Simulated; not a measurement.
# How many bands does the GW gap of PtSSe/PtSSe (1T bilayer) need?

How do accuracy and time trade against each other in G0W0 on PtSSe/PtSSe (1T bilayer)?

Main program and level: unnamed code; G0W0 on PBEsol, plane waves, PAW; PAW set soft_1.

## 1. Starting point

The cell holds 6 atoms: 2 Pt, 2 S and 2 Se. Cell: a = 3.588 Å, b = 3.588 Å, c = 40.100 Å, α = 90.0°, β = 90.0°, γ = 120.0°. Regions: layer 1 (PtSSe), 3 atoms (1 Pt, 1 S and 1 Se); layer 2 (PtSSe), 3 atoms (1 Pt, 1 S and 1 Se). Vacuum lies along c.

The structure was relaxed with PBEsol-D3(BJ). The runs that relaxed it are not among those shown. Spin-orbit coupling is left out unless a step names it. The Coulomb interaction is cut off across the vacuum.

## 2. 266 empty bands, screening to 41 eV

G0W0 replaces the xc potential by the self-energy, built once from these orbitals. Only a window of levels is corrected, while the sums run over the empty bands that the input names. This step takes PAW set soft_1 files.

The input, input.yaml:

```yaml
crystal:
  lattice:
    - [3.5876961505, 0.0, 0.0]
    - [-1.7938480753, 3.1070360074, 0.0]
    - [0.0, 0.0, 40.1]
  atoms:
    - { symbol: Pt, position: [0.0, 0.0, 0.4282011685] }
    - { symbol: S, position: [0.3333333333, 0.6666666667, 0.4580853978] }
    - { symbol: Se, position: [0.6666666667, 0.3333333333, 0.3947773364] }
    - { symbol: Pt, position: [0.6666666667, 0.3333333333, 0.5752254939] }
    - { symbol: S, position: [0.0, 0.0, 0.6052226636] }
    - { symbol: Se, position: [0.3333333333, 0.6666666667, 0.5418687614] }
  periodic: [true, true, false]
kpoints:
  mp_grid: { grid: [6, 6, 1] }
hamiltonian:
  xc: pbesol
  pseudopotentials: { kind: paw, paw: { folder: soft_1 }, xc_functional: pbe }
scf:
  occupations: { method: fixed }
gw:
  n_empty_bands: 266
  ecut_chi: 41
  qp_bands: [v2, c2]
  qp_kpoints: band_edges
  screening: { model: contour_deformation }
```

Launch:

```sh
dft run input.yaml --threads 8 --pin off --max-ram 17510MiB --backend cpu --events-out ev --progress --plain --runs-dir out
```

Numbers of over 12 decimals in the logs are rounded to 6 here.

The log of the run:

```text
Engine: dft, aarch64-unknown-linux-gnu
Pseudopotentials: kind: paw
Pseudopotential: Pt, paw, valence charge 18, recommended cutoff 420 eV (normal), soft_1/Pt.paw
Pseudopotential: S, paw, valence charge 6, recommended cutoff 420 eV (normal), soft_1/S.paw
Pseudopotential: Se, paw, valence charge 16, recommended cutoff 420 eV (normal), soft_1/Se.paw
Functional definition: PBEsol
  exchange = pbesol_x
  correlation = pbesol_c
Crystal: 6 atoms, lattice volume = 446.999 Å³
Basis set: ecut = 420 eV, 8577 PW (Γ)
Bands: 48, of which v1, the nominal top of the filled ones, is band 40 counted from 1 (39 counted from 0)
Symmetry: 6 space group operations
Space group: P3m1 (ITA 156), of the structure as read, at distance tolerance 7.6e-5 Å
k-points: 7 of 36 (time reversal used)
Non-local potential: Pt, projectors of the file, l = 0: 3, l = 1: 2, l = 2: 2, l = 3: 1
Non-local potential: S, projectors of the file, l = 0: 2, l = 1: 2, l = 2: 1
Non-local potential: Se, projectors of the file, l = 0: 2, l = 1: 2, l = 2: 3, l = 3: 1
PAW form: soft (Blöchl's): semilocal exchange-correlation on the pseudo side does not see the compensation charge
PAW frozen core: Pt, regenerated for the run's functional, and the local potential with it (the file was generated under x = pbe(κ = 0.804, μ = 0.219515), c = pbe(β = 0.066725))
PAW frozen core: S, regenerated for the run's functional, and the local potential with it (the file was generated under x = pbe(κ = 0.804, μ = 0.219515), c = pbe(β = 0.066725))
PAW frozen core: Se, regenerated for the run's functional, and the local potential with it (the file was generated under x = pbe(κ = 0.804, μ = 0.219515), c = pbe(β = 0.066725))
PAW one-centre angular grid: Pt, 590 points (default); XC on 64 Gauss nodes
PAW one-centre angular grid: S, 110 points (default); XC on 64 Gauss nodes
PAW one-centre angular grid: Se, 590 points (default); XC on 64 Gauss nodes
Initial density: superposition of atomic densities (neutral atoms: chi_scale 0, normalization atom)
Initial wavefunctions: pseudopotential atomic-orbital guess
Functional: x = pbesol(κ = 0.804, μ = 0.123457), c = pbesol(β = 0.046)
SCF iter   1: F=—  HF=-37393.376536 eV  |F-HF|=—  |Δ(HF+E_count)|=         —  Δρ=4.60e-2  dr2=1.11e1  ethr=3.10e-3  ⟨swp⟩=7.1  Hψ=1446  notcnv=0  defer=38
preconditioner: auto → Resta (q_TF=auto, 2.048 Å⁻¹)  ε∞=2.6  [insulator: Δε(μ)=1.563 eV  Ē_g=9.352 eV  n_scr=56 (ndim 8)  ℏωp=11.7 eV  f_vac=0.702  ε∞_Penn≈2.6  vacuum switching on, ρ_ref=6.3e-3 e/Å³]
SCF iter   2: F=—  HF=-37392.096506 eV  |F-HF|=—  |Δ(HF+E_count)|=    1.28e0  Δρ=2.41e-2  dr2=5.72e0  ethr=3.10e-3  ⟨swp⟩=4.9  Hψ=1011  notcnv=0  defer=41
SCF iter   3: F=—  HF=-37391.248743 eV  |F-HF|=—  |Δ(HF+E_count)|=   8.48e-1  Δρ=1.06e-2  dr2=8.89e-1  ethr=3.10e-3  ⟨swp⟩=4.1  Hψ=710  notcnv=0  defer=38
SCF iter   4: F=—  HF=-37391.211252 eV  |F-HF|=—  |Δ(HF+E_count)|=   3.75e-2  Δρ=7.48e-3  dr2=5.49e-1  ethr=1.11e-3  ⟨swp⟩=3.6  Hψ=574  notcnv=0  defer=39
SCF iter   5: F=—  HF=-37391.166222 eV  |F-HF|=—  |Δ(HF+E_count)|=   4.50e-2  Δρ=2.49e-3  dr2=1.12e-1  ethr=6.86e-4  ⟨swp⟩=2.0  Hψ=439  notcnv=0  defer=42
SCF iter   6: F=—  HF=-37391.160198 eV  |F-HF|=—  |Δ(HF+E_count)|=   6.02e-3  Δρ=4.02e-4  dr2=1.77e-3  ethr=1.40e-4  ⟨swp⟩=3.3  Hψ=466  notcnv=0  defer=42
SCF iter   7: F=—  HF=-37391.161373 eV  |F-HF|=—  |Δ(HF+E_count)|=   1.18e-3  Δρ=3.62e-4  dr2=1.12e-3  ethr=2.22e-6  ⟨swp⟩=3.3  Hψ=802  notcnv=0  defer=42
SCF iter   8: F=—  HF=-37391.161250 eV  |F-HF|=—  |Δ(HF+E_count)|=   1.23e-4  Δρ=1.52e-4  dr2=3.17e-4  ethr=1.40e-6  ⟨swp⟩=3.1  Hψ=534  notcnv=0  defer=42
SCF iter   9: F=—  HF=-37391.161243 eV  |F-HF|=—  |Δ(HF+E_count)|=   7.27e-6  Δρ=1.07e-4  dr2=3.71e-4  ethr=3.96e-7  ⟨swp⟩=3.4  Hψ=651  notcnv=0  defer=42
SCF iter  10: F=—  HF=-37391.161217 eV  |F-HF|=—  |Δ(HF+E_count)|=   2.59e-5  Δρ=3.37e-5  dr2=2.95e-5  ethr=3.96e-7  ⟨swp⟩=1.9  Hψ=358  notcnv=0  defer=41
SCF iter  11: F=—  HF=-37391.161218 eV  |F-HF|=—  |Δ(HF+E_count)|=   1.29e-6  Δρ=1.46e-5  dr2=1.52e-6  ethr=3.69e-8  ⟨swp⟩=3.1  Hψ=579  notcnv=0  defer=39
SCF iter  12: F=—  HF=-37391.161218 eV  |F-HF|=—  |Δ(HF+E_count)|=   4.68e-7  Δρ=9.45e-6  dr2=5.45e-7  ethr=1.89e-9  ⟨swp⟩=3.1  Hψ=690  notcnv=0  defer=39
SCF iter  13: F=-37391.161218 eV  HF=-37391.161218 eV  |F-HF|=5.14e-8  |Δ(HF+E_count)|=   9.32e-8  Δρ=2.86e-6  dr2=9.19e-8  ethr=1.25e-10  ⟨swp⟩=23.0  Hψ=2344  notcnv=0
SCF 1 converged in 13 iterations: F = -37391.161218 eV  dr2 = 9.19e-8
  greatest PAW one-centre occupation: 1.000 electrons in one spin orbital (limit 2), on the Pt atom at site 0 (counted from 0), in its partial waves of l = 0
NSCF: frozen V_eff on 7 k-points
G₀W₀ screening: q 1/7
[... further progress lines ...]
SCF converged after 13 iterations
Free energy (F): -37391.161218 eV
Harris-Foulkes:  -37391.161218 eV  (|F-HF|=5.14e-8)
Internal energy: -37391.161218 eV  (E = F + TS)
E sigma→0 (E₀):  -37391.161218 eV
Fermi energy:    -5.591540 eV
--- Per-component energies (eV) ---
  E_band       = -2671.333913
  E_kinetic    = 1625.320838
  E_local      = -346607.744252  (includes V_loc(G=0)·N_el)
  E_nonlocal   = -222.242525
  E_hartree    = 172229.843815
  E_xc         = -807.015412
  E_vxc        = -887.376051  (∫ρ·V_xc dr)
  E_paw        = -24049.057024  (= ΣΔE_a)
  E_vpaw       = -1038.975806  (= ΣTr[D̂ρ^β])
  E_aug_tail   = 0.001515  (compensation charges beyond the density's cutoff)
  E_ewald      = 160437.016960
  E_core_change = 2.714865  (= ΣΔE_core)
  E_smearing   = -0.000000  (= −TS)
  E_closure    = -0.000000  (closes the sum)
  Σ components = -37391.161218   (vs F -37391.161218, Δ=0.00e0)
--- Band table (eV; the first three rows and the last of 7) ---
  k-point 0: bands = [... 36 lower, -6.4057, -6.0311, -5.8300, -5.8300, -3.0795, -3.0795, -2.4992 (-2.4992°), -2.4992 (-2.4992°), ... 4 higher]
  k-point 1: bands = [... 36 lower, -6.4099, -5.8355, -5.7227, -5.5915, -4.4478, -3.8328, -3.4476, -2.8663, ... 4 higher]
  k-point 2: bands = [... 36 lower, -7.1586, -6.7710, -6.5860, -6.1779, -4.3401, -3.5714, -3.5065, -2.9198, ... 4 higher]
  k-point 6: bands = [... 36 lower, -7.3162, -7.1924, -6.5850, -6.4703, -4.5995, -4.0871, -4.0432, -3.4292, ... 4 higher]
  ° read free of the cell's end (the report's vacuum.weakly_bound_levels)
--- G₀W₀: contour deformation, 7 samples at zero and on the imaginary axis and 1 off it, 36 q-points, 266 empty bands' worth ---
  eigenvalues of the whole cell's RPA ε∞ on this k-mesh (on a slab, of 1 + 4πα/V) = 1.2391, 5.8509, 5.8509; static W/v taken at q = 0 is 0.343946
  gw.qp_kpoints: band_edges: 6 of 7 stored k-points solved, in 1 pass; an edge of the gap read off the rows below is read off those points alone
    valence top: of the k-points left out ik 3 came nearest to being solved in a further pass, in band 40 (counted from 1, as in the quasiparticle table): it holds the edge there only if its correction is more favourable than any solved in that band by at least 1.499 eV; those differ by 0.101 eV
    conduction bottom: of the k-points left out ik 3 came nearest to being solved in a further pass, in band 41 (counted from 1, as in the quasiparticle table): it holds the edge there only if its correction is more favourable than any solved in that band by at least 0.964 eV; those differ by 0.079 eV
    ik  band        ε_KS         Σx   Σc(E_QP)       V_xc       Z   E_QP_lin       E_QP  E_QP is
     0    39     -5.8300   -18.1273     1.8136   -16.4516  0.7170    -5.6928    -5.6921  root
     0    40     -5.8300   -18.1273     1.8136   -16.4516  0.7170    -5.6928    -5.6921  root
     0    41     -3.0795   -16.9036    -2.9854   -20.7216  0.6899    -2.2024    -2.2470  root
     0    42     -3.0795   -16.9036    -2.9854   -20.7216  0.6899    -2.2024    -2.2470  root
     1    39     -5.7227   -21.7159     2.7148   -19.0528  0.7090    -5.6711    -5.6710  root
     1    40     -5.5915   -19.0852     1.9228   -17.2927  0.7193    -5.4618    -5.4612  root
     1    41     -4.4478   -16.1700    -2.4819   -19.4077  0.7283    -3.6576    -3.6920  root
     1    42     -3.8328   -16.2078    -2.5844   -19.5711  0.7250    -3.0156    -3.0539  root
     2    39     -6.5860   -22.0983     2.8999   -19.2791  0.7047    -6.5057    -6.5053  root
     2    40     -6.1779   -21.4219     2.7128   -18.7728  0.7042    -6.1143    -6.1141  root
     2    41     -4.3401   -16.6653    -2.5937   -20.0266  0.7244    -3.5357    -3.5726  root
     2    42     -3.5714   -16.5474    -2.7517   -20.0892  0.7102    -2.7432    -2.7813  root
     4    39     -6.0719   -22.4633     2.8048   -19.7578  0.7102    -5.9730    -5.9726  root
     4    40     -5.6358   -20.1752     2.2478   -18.0294  0.7159    -5.5342    -5.5338  root
     4    41     -4.4430   -15.2727    -2.7122   -18.7385  0.7251    -3.6539    -3.6894  root
     4    42     -4.2720   -16.2759    -2.7233   -19.7861  0.7238    -3.4428    -3.4851  root
     5    39     -6.7566   -22.8139     3.0655   -19.8193  0.7014    -6.6860    -6.6857  root
     5    40     -6.2401   -22.9500     3.0459   -19.9681  0.7046    -6.1763    -6.1761  root
     5    41     -4.3926   -15.8596    -2.7098   -19.3237  0.7217    -3.6011    -3.6383  root
     5    42     -3.8640   -16.1858    -2.8499   -19.8226  0.7168    -3.0362    -3.0771  root
     6    39     -6.5850   -25.1350     3.4486   -21.7793  0.7055    -6.4923    -6.4921  root
     6    40     -6.4703   -25.4764     3.7772   -21.7363  0.6924    -6.4333    -6.4332  root
     6    41     -4.5995   -16.1302    -2.7738   -19.6805  0.7213    -3.7849    -3.8230  root
     6    42     -4.0871   -15.9335    -3.0246   -19.7596  0.7164    -3.2392    -3.2856  root
```

Wall time 1.7 min (8 threads of Arm Neoverse V1, shared host); peak memory 5.3 GiB.

Reading the cycles: dr2 is the Hartree energy of the density residual (eV), the measure of convergence; HF is the Harris–Foulkes estimate of the energy, which meets the free energy F at convergence.

Numbers from this step:

- bands summed: 306
- plane waves in the screening matrix: 239
- q-points in the mesh: 36
- G0W0 gap on the mesh: 1.638 eV
- k of the valence top: 0, 0.1667, 0
- k of the conduction bottom: 0.3333, 0.3333, 0
- starting gap on the mesh: 0.9921 eV
- Z at the valence top: 0.7193
- Z at the conduction bottom: 0.7213
- least direct G0W0 gap on the computed points: 1.769 eV

The gap on the mesh goes from 0.99 eV to 1.64 eV, a correction of +0.65 eV. Between the two edge states, bare exchange in place of the xc potential would open the gap by 5.34 eV, and correlation takes back 4.70 eV.

## 3. 659 empty bands, screening to 75 eV

Another rung: the empty bands reach about as high as the screening cutoff, so the two stay in balance.

input.yaml, as its differences from that of step 2:

```diff
@@ -20,5 +20,6 @@
   occupations: { method: fixed }
+  convergence: { dr2_threshold: 1.0e-10 }
 gw:
-  n_empty_bands: 266
-  ecut_chi: 41
+  n_empty_bands: 659
+  ecut_chi: 75.0
   qp_bands: [v2, c2]
```

The log of the run:

```text
[...]
Crystal: 6 atoms, lattice volume = 446.999 Å³
Basis set: ecut = 420 eV, 8577 PW (Γ)
Bands: 48, of which v1, the nominal top of the filled ones, is band 40 counted from 1 (39 counted from 0)
[... 1 set-up line as in the run before ...]
[...]
k-points: 7 of 36 (time reversal used)
[...]
SCF iter   1: F=—  HF=-37393.376536 eV  |F-HF|=—  |Δ(HF+E_count)|=         —  Δρ=4.60e-2  dr2=1.11e1  ethr=3.10e-3  ⟨swp⟩=7.1  Hψ=1446  notcnv=0  defer=38
[...]
SCF iter  17: F=-37391.161218 eV  HF=-37391.161218 eV  |F-HF|=2.18e-10  |Δ(HF+E_count)|=  1.31e-10  Δρ=6.82e-8  dr2=3.89e-11  ethr=1.00e-12  ⟨swp⟩=23.0  Hψ=2104  notcnv=0
SCF 1 converged in 17 iterations: F = -37391.161218 eV  dr2 = 3.89e-11
[...]
NSCF: frozen V_eff on 7 k-points
G₀W₀ screening: q 1/7
[... further progress lines ...]
SCF converged after 17 iterations
Free energy (F): -37391.161218 eV
[...]
Internal energy: -37391.161218 eV  (E = F + TS)
E sigma→0 (E₀):  -37391.161218 eV
Fermi energy:    -5.591441 eV
[...]
--- Band table (eV; the first three rows and the last of 7) ---
  k-point 0: bands = [... 36 lower, -6.4057, -6.0310, -5.8298, -5.8298, -3.0796, -3.0796, -2.4990 (-2.4990°), -2.4990 (-2.4990°), ... 4 higher]
  k-point 1: bands = [... 36 lower, -6.4100, -5.8353, -5.7224, -5.5914, -4.4478, -3.8326, -3.4476, -2.8661, ... 4 higher]
  k-point 2: bands = [... 36 lower, -7.1586, -6.7710, -6.5858, -6.1777, -4.3401, -3.5712, -3.5065, -2.9196, ... 4 higher]
  k-point 6: bands = [... 36 lower, -7.3163, -7.1924, -6.5848, -6.4700, -4.5995, -4.0871, -4.0429, -3.4290, ... 4 higher]
  ° read free of the cell's end (the report's vacuum.weakly_bound_levels)
[...]
0    39     -5.8298   -18.1273     1.4921   -16.4515  0.7113    -6.0148    -6.0135  root
     0    40     -5.8298   -18.1273     1.4921   -16.4515  0.7113    -6.0148    -6.0135  root
     0    41     -3.0796   -16.9036    -3.2593   -20.7216  0.6829    -2.5011    -2.5209  root
     0    42     -3.0796   -16.9036    -3.2593   -20.7216  0.6829    -2.5011    -2.5209  root
     1    39     -5.7224   -21.7161     2.4428   -19.0529  0.7033    -5.9449    -5.9428  root
     1    40     -5.5914   -19.0849     1.6149   -17.2925  0.7127    -5.7701    -5.7689  root
     1    41     -4.4478   -16.1701    -2.7201   -19.4078  0.7233    -3.9176    -3.9302  root
     1    42     -3.8326   -16.2078    -2.8254   -19.5711  0.7200    -3.2800    -3.2946  root
[...]
6    39     -6.5848   -25.1351     3.1817   -21.7793  0.7004    -6.7601    -6.7588  root
     6    40     -6.4700   -25.4766     3.5271   -21.7364  0.6871    -6.6857    -6.6830  root
     6    41     -4.5995   -16.1302    -3.0118   -19.6804  0.7162    -4.0467    -4.0610  root
     6    42     -4.0871   -15.9336    -3.2686   -19.7597  0.7113    -3.5107    -3.5296  root
```

It took 12 min on 8 threads; peak memory 16 GiB.

This step gave:

```
bands summed                                 : 699
plane waves in the screening matrix          : 711
q-points in the mesh                         : 36
G0W0 gap on the mesh                         : 1.708 eV
k of the valence top                         : 0, 0.1667, 0
k of the conduction bottom                   : 0.3333, 0.3333, 0
starting gap on the mesh                     : 0.9920 eV
Z at the valence top                         : 0.7127
Z at the conduction bottom                   : 0.7162
least direct G0W0 gap on the computed points : 1.839 eV
```

Against the run with 6×6×1 mesh, 266 empty bands, screening to 41 eV, PAW set soft_1 files, the gap moves by +0.07 eV.

## 4. The runs together

Times are wall times on 8 threads of Arm Neoverse V1, shared host, good to a factor of about two.

| mesh | files | frequency | bands summed | cutoff (eV) | start (eV) | G0W0 (eV) | time | host memory (GiB) |
| --- | --- | --- | --- | --- | --- | --- | --- | --- |
| 6×6×1 | PAW set soft_1 | contour deformation | 306 | 41 | 0.992 | 1.638 | 1.7 min | 5.3 |
| 6×6×1 | PAW set soft_1 | contour deformation | 699 | 75 | 0.992 | 1.708 | 12 min | 16 |

The parts of the quasiparticle energy at the two band edges (eV; QP = start + Σx + Σc − Vxc):

| run | edge | start | Σx | Σc | Vxc | Z | QP |
| --- | --- | --- | --- | --- | --- | --- | --- |
| 306 bands | valence top | -5.59 | -19.09 | 1.92 | -17.29 | 0.72 | -5.46 |
| 306 bands | conduction bottom | -4.60 | -16.13 | -2.77 | -19.68 | 0.72 | -3.82 |
| 699 bands | valence top | -5.59 | -19.08 | 1.61 | -17.29 | 0.71 | -5.77 |
| 699 bands | conduction bottom | -4.60 | -16.13 | -3.01 | -19.68 | 0.72 | -4.06 |

## 5. Results

| Item | Value |
| --- | --- |
| 306 bands, 41 eV | 1.638 eV |
| 699 bands, 75 eV | 1.708 eV |
| estimated limit in bands and cutoff | 1.76 eV |
| mesh and start | 6×6×1, PBEsol |

What this shows: A line in one over the bands through the two rungs gives 1.76 eV, +0.05 eV from the top rung; with two points alone it is an unchecked estimate. The rungs stand 0.12 eV (306 bands) and 0.05 eV (699 bands) from it. From 306 to 699 bands the gap moves by +0.07 eV while the time grows 6.8-fold. Σc changes by −0.31 eV at the valence top and −0.24 eV at the conduction bottom, so the levels themselves move more than the gap between them. The 6×6×1 mesh misses a band edge: over a band path and its finer mesh (run apart) the PBEsol gap is 0.83 eV, so the G0W0 gap over the zone may lie about 0.16 eV below its value on the mesh. The mesh in the plane is coarse for a sheet; gap and any exciton binding can still move on denser ones. The runs have no spin polarisation. For a closed low-spin shell that is the natural state; where a d or f shell is open it is a constraint, and the gap is then not the crystal's own. With d states at the gap, one-shot GW leans hard on its start. The many-body steps are scalar-relativistic: spin-orbit coupling is not in them.

[Paths, hosts, dates, memory and timing lines, banners, echoed tables and standing remarks are left out of the program output.]

[Logs are printed without paths, hosts, clocks, repeated set-up lines and the standing remarks that a program may print on its own settings, such as how far it seeks lower states.]

[Runs of the session that timed out or met a known fault of the program may be left out.]

[Cells called generated may have been cut or substituted from an entry of the Crystallography Open Database or the Materials Project.]

[Hosts, paths, dates, database ids (printed as entryN), source tags and the programs' standing remarks are cut or masked in the printed files.]
